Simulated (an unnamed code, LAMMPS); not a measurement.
# A ladder of settings on glassy 57SiO2-27Al2O3-16BaO (mol %) (149 atoms), part 2 of 2

Aim: see how far forces, energy, pressure and gap of glassy 57SiO2-27Al2O3-16BaO (mol %) (149 atoms) move when the settings change, and what each change costs.

unnamed code; Kohn-Sham DFT, PBE, PAW (set soft_2), plane waves.

The cell: 25 Si, 24 Al, 7 Ba and 93 O. The quench rate of 25 K/ps is orders of magnitude faster than experiment. The network of bonds at the start is that of the classical potential that made the cell. The Brillouin zone is sampled at Γ only, in a cell whose shortest periodic width is 13 Å. Spin–orbit coupling is left out.

So far. Step 5 (Functional HSE06): The refusal is over memory: the job needs 10.86 GiB where 8.00 GiB were allowed.

### Step 6. Functional r2SCAN (500 eV)

The meta-GGA r2SCAN uses the kinetic energy density as well as the density and its gradient. Besides, the cutoff goes from 420 to 500 eV.

This step: Kohn-Sham DFT, r2SCAN, PAW (set soft_2), plane waves (unnamed code).

input.yaml

```yaml
crystal:
  lattice:
    - [13.2156, 0.0, 0.0]
    - [0.0, 13.2156, 0.0]
    - [0.0, 0.0, 13.2156]
  atoms:
    [... the 149 atom lines of step 3 ...]
kpoints:
  mp_grid: { grid: [1, 1, 1] }
hamiltonian:
  xc: r2scan
scf:
  occupations: { method: fixed }
output:
  forces: true
  stress: true
  populations: true
  dos:
    method: { smearing: { sigma: 0.08 } }
    de: 0.1
    projected: { site_lists: { Al: [Al], Ba: [Ba], O: [O], Si: [Si] } }
  eigenvalues: true
```

The run is started by

```bash
$ dft run input.yaml --threads 4 --pin off --max-ram 8192MiB --backend cpu --events-out ev --progress --plain --runs-dir out
```

Numbers of over 12 decimals in the logs are rounded to 6 here.

What it wrote:

```text
[...]
Crystal: 149 atoms, lattice volume = 2308.132 Å³
Basis set: ecut = 500 eV, 58365 PW (Γ), exchange–correlation on 400×400×400 points (64 copies of the dense FFT grid, shifted against one another)
Bands: 549, of which v1, the nominal top of the filled ones, is band 400 counted from 1 (399 counted from 0)
Symmetry: 1 space group operations
[...]
k-points: 1
[...]
SCF iter   1: F=—  HF=-123777.981956 eV  |F-HF|=—  |Δ(HF+E_count)|=         —  Δρ=7.13e-3  dr2=1.41e0  dr2_τ=1.10e1  ethr=1.77e-3  ⟨swp⟩=5.0  Hψ=2154  notcnv=0  defer=145
[...]
SCF iter  10: F=—  HF=-123782.280092 eV  |F-HF|=—  |Δ(HF+E_count)|=   2.36e-6  Δρ=2.80e-6  dr2=2.08e-7  dr2_τ=2.10e-8  ethr=1.02e-10  ⟨swp⟩=2.0  Hψ=793  notcnv=0  defer=147
SCF iter  11: F=-123782.280093 eV  HF=-123782.280093 eV  |F-HF|=2.29e-7  |Δ(HF+E_count)|=   7.15e-7  Δρ=9.53e-7  dr2=3.15e-8  dr2_τ=2.06e-9  ethr=1.25e-11  ⟨swp⟩=21.0  Hψ=4652  notcnv=0
SCF 1 converged in 11 iterations: F = -123782.280093 eV  dr2 = 3.15e-8
[...]
SCF converged after 11 iterations
Free energy (F): -123782.280093 eV
[...]
Internal energy: -123782.280093 eV  (E = F + TS)
E sigma→0 (E₀):  -123782.280093 eV
Fermi energy:    3.313505 eV
[...]
Σ components = -123782.280093   (vs F -123782.280093, Δ=0.00e0)
--- Forces (eV/Å), atoms counted from 1 ---
  atom   1  Si     2.19138440     0.95441601     5.13772107
  atom   2  Si     0.49540731    -0.59515619    -2.98102268
  atom   3  Si    -0.80912446     1.84951547     2.44998801
  atom   4  Si     0.94112831     0.63644009     0.61885520
[...]
atom 149  O     -1.01345871    -1.89267772     0.79872228
  max |Σ_I F_I| component: 2.58e-4 eV/Å
--- Stress (GPa, compression-positive) ---
        1.138587      -1.346645       0.913155
       -1.346645       1.060996       1.949278
        0.913179       1.949262      -2.540338
  P = ⅓ Tr σ = -0.1136 GPa (-1.136 kbar)
--- Band table (eV) ---
[...]
--- Löwdin populations: 149 sites ---
  site symbol       q [e]
     0     Si      2.1667
     1     Si      2.1731
     2     Si      2.1816
[...]
148      O      6.9746
  spilling = 0.011825 (of n_electrons = 800.000000)
```

Run time: 2.4 min. Hardware: 4 threads of Arm Neoverse V2, shared host; peak memory 6.8 GiB.

Forces differ from the reference by 131 meV/Å r.m.s., 10 % of their size; the pressure by -3.8 GPa and the gap by +0.55 eV. It took 2.4 min and 11 cycles; the reference's time can't be set against it, since the two runs asked for unlike analyses.

### Step 7. Functional LDA

LDA has no gradient correction and tends to overbind.

This step: Kohn-Sham DFT, LDA, PAW (set soft_2), plane waves (unnamed code).

input.yaml: that of step 6 with these lines changed.

```diff
@@ -10,3 +10,3 @@
 hamiltonian:
-  xc: r2scan
+  xc: lda
 scf:
```

What it wrote:

```text
[...]
Crystal: 149 atoms, lattice volume = 2308.132 Å³
Basis set: ecut = 420 eV, 45025 PW (Γ)
Bands: 549, of which v1, the nominal top of the filled ones, is band 400 counted from 1 (399 counted from 0)
Symmetry: 1 space group operations
[...]
k-points: 1
[...]
SCF iter   1: F=—  HF=-119809.523306 eV  |F-HF|=—  |Δ(HF+E_count)|=         —  Δρ=1.25e-2  dr2=3.42e0  ethr=1.77e-3  ⟨swp⟩=5.0  Hψ=2154  notcnv=0  defer=145
[...]
SCF iter  11: F=—  HF=-119808.532951 eV  |F-HF|=—  |Δ(HF+E_count)|=   9.23e-7  Δρ=2.66e-6  dr2=1.46e-7  ethr=1.25e-11  ⟨swp⟩=21.0  Hψ=4791  notcnv=0
SCF iter  12: F=-119808.532951 eV  HF=-119808.532951 eV  |F-HF|=3.83e-8  |Δ(HF+E_count)|=   9.38e-8  Δρ=5.71e-7  dr2=1.18e-8  ethr=1.25e-11  ⟨swp⟩=5.0  Hψ=1975  notcnv=0
SCF 1 converged in 12 iterations: F = -119808.532951 eV  dr2 = 1.18e-8
[...]
SCF converged after 12 iterations
Free energy (F): -119808.532951 eV
[...]
Internal energy: -119808.532951 eV  (E = F + TS)
E sigma→0 (E₀):  -119808.532951 eV
Fermi energy:    3.222022 eV
[...]
Σ components = -119808.532951   (vs F -119808.532951, Δ=0.00e0)
--- Forces (eV/Å), atoms counted from 1 ---
  atom   1  Si     2.11748881     0.86629663     5.03194402
  atom   2  Si     0.50159917    -0.54194912    -2.85606225
  atom   3  Si    -0.76420055     1.81985773     2.38295196
  atom   4  Si     0.91667451     0.59791480     0.55071665
[...]
atom 149  O     -1.03609532    -1.80493894     0.70727056
  max |Σ_I F_I| component: 1.10e-4 eV/Å
--- Stress (GPa, compression-positive) ---
       -1.154717      -1.385740       0.889839
       -1.385740      -1.315508       1.883612
        0.889839       1.883612      -4.673823
  P = ⅓ Tr σ = -2.3813 GPa (-23.813 kbar)
--- Band table (eV) ---
[...]
--- Löwdin populations: 149 sites ---
  site symbol       q [e]
     0     Si      2.2761
     1     Si      2.2800
     2     Si      2.2907
[...]
148      O      6.9134
  spilling = 0.012176 (of n_electrons = 800.000000)
```

Run time: 71 s. Hardware: 4 threads; peak memory 3.2 GiB.

Forces differ from the reference by 167 meV/Å r.m.s., 13 % of their size; the pressure by -6.1 GPa and the gap by -0.049 eV.

### Step 8. Functional PBEsol

PBEsol restores the gradient expansion of exchange for slowly varying densities and usually gives shorter bonds in solids than PBE.

This step: Kohn-Sham DFT, PBEsol, PAW (set soft_2), plane waves (unnamed code).

input.yaml: that of step 7 with these lines changed.

```diff
@@ -10,3 +10,3 @@
 hamiltonian:
-  xc: lda
+  xc: pbesol
 scf:
```

What it wrote:

```text
[...]
Crystal: 149 atoms, lattice volume = 2308.132 Å³
Basis set: ecut = 420 eV, 45025 PW (Γ), exchange–correlation on 180×180×180 points (8 copies of the dense FFT grid, shifted against one another)
Bands: 549, of which v1, the nominal top of the filled ones, is band 400 counted from 1 (399 counted from 0)
Symmetry: 1 space group operations
[...]
k-points: 1
[...]
SCF iter   1: F=—  HF=-121503.803429 eV  |F-HF|=—  |Δ(HF+E_count)|=         —  Δρ=1.09e-2  dr2=2.24e0  ethr=1.77e-3  ⟨swp⟩=5.0  Hψ=2154  notcnv=0  defer=145
[...]
SCF iter  10: F=—  HF=-121503.191413 eV  |F-HF|=—  |Δ(HF+E_count)|=   4.75e-7  Δρ=1.82e-6  dr2=1.28e-7  ethr=1.46e-10  ⟨swp⟩=2.0  Hψ=743  notcnv=0  defer=147
SCF iter  11: F=-121503.191413 eV  HF=-121503.191413 eV  |F-HF|=6.52e-8  |Δ(HF+E_count)|=   1.01e-7  Δρ=1.65e-6  dr2=5.66e-8  ethr=1.25e-11  ⟨swp⟩=23.0  Hψ=4592  notcnv=0
SCF 1 converged in 11 iterations: F = -121503.191413 eV  dr2 = 5.66e-8
[...]
SCF converged after 11 iterations
Free energy (F): -121503.191413 eV
[...]
Internal energy: -121503.191413 eV  (E = F + TS)
E sigma→0 (E₀):  -121503.191413 eV
Fermi energy:    3.484497 eV
[...]
Σ components = -121503.191413   (vs F -121503.191413, Δ=0.00e0)
--- Forces (eV/Å), atoms counted from 1 ---
  atom   1  Si     2.11587369     0.80223987     5.12877056
  atom   2  Si     0.57729175    -0.52423497    -2.88331923
  atom   3  Si    -0.78385874     1.90963462     2.43217348
  atom   4  Si     0.92324904     0.62704474     0.53255355
[...]
atom 149  O     -0.97432857    -2.01196674     0.65945664
  max |Σ_I F_I| component: 5.37e-5 eV/Å
--- Stress (GPa, compression-positive) ---
        2.251444      -1.269062       0.863779
       -1.269064       2.323810       1.921813
        0.863778       1.921815      -0.967001
  P = ⅓ Tr σ = 1.2028 GPa (12.028 kbar)
--- Band table (eV) ---
[...]
--- Löwdin populations: 149 sites ---
  site symbol       q [e]
     0     Si      2.2582
     1     Si      2.2636
     2     Si      2.2741
[...]
148      O      6.9257
  spilling = 0.012112 (of n_electrons = 800.000000)
```

The job ended after 66 s (4 threads; peak memory 3.4 GiB).

Forces differ from the reference by 58 meV/Å r.m.s., 4.6 % of their size; the pressure by -2.5 GPa and the gap by +0.068 eV.

### Step 9. Changed: crystal.symmetry.detect = false and hamiltonian.xc = "pbesol"

PBEsol restores the gradient expansion of exchange for slowly varying densities and usually gives shorter bonds in solids than PBE. Changed here: crystal.symmetry.detect = false and hamiltonian.xc = "pbesol".

input.yaml: that of step 8 with these lines changed.

```diff
@@ -7,2 +7,3 @@
     [... the 149 atom lines of step 3 ...]
+  symmetry: { detect: false }
 kpoints:
@@ -18,3 +19,3 @@
   dos:
-    method: { smearing: { sigma: 0.08 } }
+    method: { smearing: { sigma: 0.1 } }
     de: 0.1
```

What it wrote:

```text
[...]
Crystal: 149 atoms, lattice volume = 2308.132 Å³
Basis set: ecut = 420 eV, 45025 PW (Γ), exchange–correlation on 180×180×180 points (8 copies of the dense FFT grid, shifted against one another)
Bands: 549, of which v1, the nominal top of the filled ones, is band 400 counted from 1 (399 counted from 0)
Symmetry: 1 space group operations
k-points: 1
[...]
SCF iter   1: F=—  HF=-121503.803429 eV  |F-HF|=—  |Δ(HF+E_count)|=         —  Δρ=1.09e-2  dr2=2.24e0  ethr=1.77e-3  ⟨swp⟩=5.0  Hψ=2154  notcnv=0  defer=145
[...]
SCF iter  10: F=—  HF=-121503.191413 eV  |F-HF|=—  |Δ(HF+E_count)|=   4.75e-7  Δρ=1.82e-6  dr2=1.28e-7  ethr=1.46e-10  ⟨swp⟩=2.0  Hψ=743  notcnv=0  defer=147
SCF iter  11: F=-121503.191413 eV  HF=-121503.191413 eV  |F-HF|=6.52e-8  |Δ(HF+E_count)|=   1.01e-7  Δρ=1.65e-6  dr2=5.66e-8  ethr=1.25e-11  ⟨swp⟩=23.0  Hψ=4592  notcnv=0
SCF 1 converged in 11 iterations: F = -121503.191413 eV  dr2 = 5.66e-8
[...]
SCF converged after 11 iterations
Free energy (F): -121503.191413 eV
[...]
Internal energy: -121503.191413 eV  (E = F + TS)
E sigma→0 (E₀):  -121503.191413 eV
Fermi energy:    3.484497 eV
[...]
Σ components = -121503.191413   (vs F -121503.191413, Δ=0.00e0)
--- Forces (eV/Å), atoms counted from 1 ---
  atom   1  Si     2.11587369     0.80223987     5.12877056
  atom   2  Si     0.57729175    -0.52423497    -2.88331923
  atom   3  Si    -0.78385874     1.90963462     2.43217348
  atom   4  Si     0.92324904     0.62704474     0.53255355
[...]
atom 149  O     -0.97432857    -2.01196674     0.65945664
  max |Σ_I F_I| component: 5.37e-5 eV/Å
--- Stress (GPa, compression-positive) ---
        2.251444      -1.269062       0.863779
       -1.269064       2.323810       1.921813
        0.863778       1.921815      -0.967001
  P = ⅓ Tr σ = 1.2028 GPa (12.028 kbar)
--- Band table (eV) ---
[...]
--- Löwdin populations: 149 sites ---
  site symbol       q [e]
     0     Si      2.2582
     1     Si      2.2636
     2     Si      2.2741
[...]
148      O      6.9257
  spilling = 0.012112 (of n_electrons = 800.000000)
```

Run time: 67 s. Hardware: 4 threads; peak memory 3.4 GiB; 4.3 min of CPU time.

Forces differ from the reference by 58 meV/Å r.m.s., 4.6 % of their size; the pressure by -2.5 GPa and the gap by +0.068 eV.

Runs without a result: functional HSE06 (refused); functional HSE06 (refused).

### Step 10. The ladder side by side

Differences are against the plane-wave reference (Kohn-Sham DFT, PBE, PAW (set soft_2), plane waves), whose r.m.s. force component is 1.27 eV/Å. Times are for 4 threads of Arm Neoverse V2, shared host. The reference's time includes grids, which some other runs skip.

```tsv
run	Δ force, r.m.s. (meV/Å)	share of r.m.s. force (%)	Δ pressure (GPa)	Δ gap (eV)	cycles	time	host memory (GiB)
reference	-	-	-	-	11	78 s	3.4
functional r2SCAN (500 eV)	131	10.3	-3.81	0.547	11	2.4 min	6.8
functional LDA	167	13.2	-6.08	-0.0491	12	71 s	3.2
functional PBEsol	57.8	4.56	-2.49	0.0678	11	66 s	3.4
crystal.symmetry.detect = false and hamiltonian.xc = "pbesol"	57.8	4.56	-2.49	0.0678	11	67 s	3.4
```

### Step 11. The reference in detail

With the settings judged, the reference run is read for its physics.

Length of the force by element:

```tsv
element	coordination	atoms	mean length of the force (eV/Å)	spread	least	most
Al	all	24	2.00	0.913	0.427	3.73
Ba	all	7	0.760	0.316	0.281	1.23
O	all	93	1.80	1.01	0.423	5.48
Si	all	25	2.60	1.11	1.07	5.57
```

Löwdin charges by element (they lack the spilled electrons, 0.064 e an atom on average):

```tsv
element	coordination	atoms	mean charge (e)	spread	least	most
Al	all	24	1.35	0.0469	1.23	1.41
Ba	all	7	1.92	0.0173	1.90	1.95
O	all	93	-0.856	0.0544	-1.10	-0.758
Si	all	25	1.73	0.0236	1.68	1.77
```

States in the cell by windows of 1 eV, zero at the Fermi level; the larger projections on atomic orbitals stand beside the total:

```tsv
from (eV)	to (eV)	total	O p	Ba p
-14	-13	5.9	0.0	5.8
-13	-12	18.8	0.3	18.2
-12	-11	13.5	0.4	12.8
-11	-10	4.7	0.8	3.5
-10	-9	8.2	5.5	0.0
-9	-8	19.8	13.6	0.0
-8	-7	23.9	17.5	0.0
-7	-6	45.4	34.7	0.1
-6	-5	60.7	47.8	0.1
-5	-4	74.5	62.3	0.2
-4	-3	90.6	81.0	0.2
-3	-2	106.0	98.5	0.2
-2	-1	99.8	95.0	0.1
-1	0	26.8	25.6	0.1
0	1	1.4	1.3	0.0
1	2	0.0	0.0	0.0
2	3	1.9	0.0	0.0
3	4	9.1	0.4	0.0
4	5	37.1	1.7	0.0
```

The curve was stored every 0.10 eV, coarse against its broadening of 0.08 eV, so these counts are rough.

With fixed occupations the program's Fermi level is the highest filled level; weight inside the gap is the broadening of levels at its edges.

Between -26 and -14 eV lie 188 more states.

The levels nearest the highest filled one (over half full), pooled over k-points and spins:

```tsv
level less the highest filled one (eV)	occupation
-0.663	2
-0.438	2
-0.368	2
-0.309	2
-0.183	2
0	2
2.88	0
3.51	0
3.72	0
3.78	0
3.89	0
3.98	0
```

Electrostatic potential energy in the bc plane at fractional x = 0.007, with atoms of Si and Al and Ba and O within 0.2 Å of it. With pseudopotentials it is smooth inside the atoms' cores, unlike the true potential.

Ten even steps from '0' (-35 eV) to '9' (10 eV), each cell a mean:
```
5678999999999876677766678876444652246
8889999999999755656888999986555730028
8889999999998756656899999998878885578
8899999999999865567999999999999999988
8889999999998887568999999999999999998
8535667888888884127999999987789999999
9753115511388897556678999876654699999
9974125400278998755656877887730289999
9988778876789998756656899999986799999
9999999999889999875568999999999999999
9999999999988888998889999999999999999
9999999999987777899999999999999999999
9999999999874212578999998524899999999
9999999999841000268999998100578899999
9999999999851000268999999744545766899
5789999999875434688999999987545300265
0168999999998888899999999998777621320
0058999999999999999999999999999988610
3578999996579999999999999999999999852
2799999960017889999999999999999999710
1799999984358788999988889999999999710
5678999999998889998755568999999999864
6557899999999999887557557888888899855
6557999999999999887556557766666788755
```
Columns run along b (13.2 Å; values clipped at the 3rd and 97th percentile), rows up along c (13.2 Å). Atoms in or near the plane, at fractional coordinates: Si at (0.99, 0.28), Al at (0.43, 0.90), Al at (0.58, 0.04), Al at (0.51, 0.65), Ba at (0.38, 0.42), O at (0.98, 0.16), O at (0.89, 0.34), O at (0.24, 0.70), O at (0.27, 0.18), O at (0.71, 0.44), O at (0.91, 0.94).

Valence density in the bc plane at fractional x = 0.007, with atoms of Si and Al and Ba and O within 0.2 Å of it. It is the smooth field of the valence electrons, not physical close to the nuclei.

Ten steps, logarithmic in the rise over the least value, from '0' (0.0 e/Å³) to '9' (6.5 e/Å³), each cell a mean:
```
2222100000011222333333222344322468874
2211000000112321123444211122223579985
2110000000112321123333110123322356753
2221100000011223332211000123432112222
3554311111111235664210000123332100012
5776432345422247886311122222333321012
4566434689752235665322444433567642112
1333334799852122332123565433579853100
0122223456531112221123344322356642000
0112211122211111223343221101122210000
0001111111100111123454211110000000000
0000001121112333223443212333210000000
0000001111235666532221124787531000000
0000000001256656642000125899742222100
1111000000246656641000013677544566531
3332100000124555420000001233335799853
3443100000011222110000000011224688753
2332100012221111110000000001112344442
5421001246764211110000000000000012356
8531001369985321110000000000000013689
8531001257874311111111111100000013689
5421000123332222333222222222100002356
2111000000011123555321123454321011222
1122100000000123454321134565422234442
```
Columns run along b (13.2 Å), rows up along c (13.2 Å). Atoms in or near the plane, at fractional coordinates: Si at (0.99, 0.28), Al at (0.43, 0.90), Al at (0.58, 0.04), Al at (0.51, 0.65), Ba at (0.38, 0.42), O at (0.98, 0.16), O at (0.89, 0.34), O at (0.24, 0.70), O at (0.27, 0.18), O at (0.71, 0.44), O at (0.91, 0.94).

Mean Löwdin charges: Al +1.35, Ba +1.92, O -0.86, Si +1.73 e (they miss 1.2 % of the electrons, so they add up to more than the cell's charge).

### Step 12. Distances and neighbours

Bonds and neighbours are counted at the geometry of the runs.

Density 2.73 g/cm³, 15.49 Å³ an atom.

g(r), total and by pair (bins of 0.2 Å):

```tsv
r (Å)	total	O-O	O-Si	O-Al	O-Ba	Si-Si	Si-Al
1.40	0.04	0.00	0.18	0.00	0.00	0.00	0.00
1.60	3.36	0.00	14.00	2.14	0.00	0.00	0.00
1.80	2.13	0.00	0.92	9.64	0.00	0.00	0.00
2.00	0.20	0.00	0.00	0.98	0.00	0.00	0.00
2.20	0.00	0.00	0.00	0.00	0.00	0.00	0.00
2.40	0.20	0.50	0.00	0.00	0.00	0.00	0.00
2.60	1.58	3.79	0.00	0.06	0.85	0.00	0.00
2.80	1.23	2.69	0.00	0.15	2.17	0.00	0.18
3.00	1.17	1.65	0.09	0.27	2.21	2.26	3.87
3.20	1.06	0.58	0.57	0.83	1.52	4.06	4.33
3.40	0.87	0.53	0.89	1.09	1.46	0.27	1.22
3.60	0.92	0.69	1.06	1.30	0.65	0.00	0.35
3.80	0.96	0.52	1.75	1.12	0.70	0.41	0.31
4.00	1.04	0.53	1.66	1.67	0.71	1.27	0.48
4.20	1.33	0.97	2.06	1.91	0.55	0.50	0.78
4.40	1.16	0.79	1.46	1.53	1.02	0.92	1.43
4.60	0.94	1.02	0.73	1.04	0.93	1.24	1.01
4.80	0.89	1.05	0.65	0.64	1.41	0.89	1.20
5.00	1.04	1.60	0.57	0.56	1.18	0.82	1.17
5.20	1.13	1.56	0.60	0.71	1.93	0.76	1.23
5.40	0.94	1.12	0.77	0.70	0.53	1.01	1.63
5.60	1.01	1.08	1.02	0.88	0.81	1.60	1.07
5.80	0.95	0.87	0.97	1.05	0.79	1.41	0.96
6.00	0.93	0.67	1.08	1.21	0.55	1.30	0.89
6.20	0.86	0.81	1.08	1.08	0.40	0.53	0.48
6.40	0.99	0.78	1.27	1.17	1.07	0.71	0.75
```

A closer look about Si1, which bears the longest force: 11 atoms, nearest first, numbered in the order of the input, with positions taken from that point.

```tsv
atom	x	y	z	distance (Å)	Löwdin charge (e)	Fx	Fy	Fz (eV/Å)
Si1	0.00	0.00	0.00	0.00	1.77	2.08	0.84	5.10
O121	-0.35	-0.05	-1.46	1.50	-0.84	-1.26	-1.17	-4.72
O90	0.49	1.49	0.30	1.59	-0.86	0.22	1.72	0.02
O115	-0.94	-0.43	1.26	1.63	-0.80	-1.35	-0.29	0.20
O85	1.36	-0.96	0.35	1.70	-0.81	0.22	2.60	-1.95
Si5	1.64	-2.41	0.83	3.03	1.71	-0.40	-2.88	3.84
Si10	-0.90	-0.13	2.91	3.04	1.75	0.63	-1.23	-2.56
Al48	-0.79	0.17	-3.17	3.27	1.23	2.43	-1.38	1.81
Al38	1.28	2.96	0.62	3.29	1.35	0.07	-1.41	0.06
O119	0.35	0.75	3.20	3.31	-0.85	2.77	1.61	0.97
O126	0.52	-3.27	0.02	3.31	-0.83	0.49	-1.52	-0.75
```

### Step 13. Summary of results

```
free energy per atom                             : -828.1464 eV/atom
pressure                                         : 3.694 GPa
r.m.s. force component                           : 1.267 eV/Å
gap (highest filled to lowest empty level) : 2.882 eV
wall time of the 5 DFT runs                      : 7.1 min
```

What this shows: Changes of model move the forces as follows: functional PBEsol (4.6 %), crystal.symmetry.detect = false and hamiltonian.xc = "pbesol" (4.6 %), functional r2SCAN (500 eV) (10 %) and functional LDA (13 %). No finished run tests a higher cutoff or a denser k-mesh on its own, so convergence there is open.

The highest filled and lowest empty levels differ by 2.88 eV (at Γ alone); a semilocal functional tends to put such gaps too low. In a disordered cell it changes from sample to sample, and tail or defect levels can set it.

What to keep in mind: The force components of 1.3 eV/Å r.m.s. come partly from thermal motion and partly from the difference between the classical potential and DFT. The stress is far from hydrostatic: its diagonal is 4.7, 4.9, 1.5 GPa, compression counted positive. The pressure of 3.7 GPa is that of one thermal frame, in which the classical model's bond lengths enter as well as the volume, without the kinetic term.

[Logs are printed without paths, hosts, clocks, repeated set-up lines and the standing remarks that a program may print on its own settings, such as how far it seeks lower states.]

[Hosts, paths, dates, database ids (printed as entryN), source tags and the programs' standing remarks are cut or masked in the printed files.]
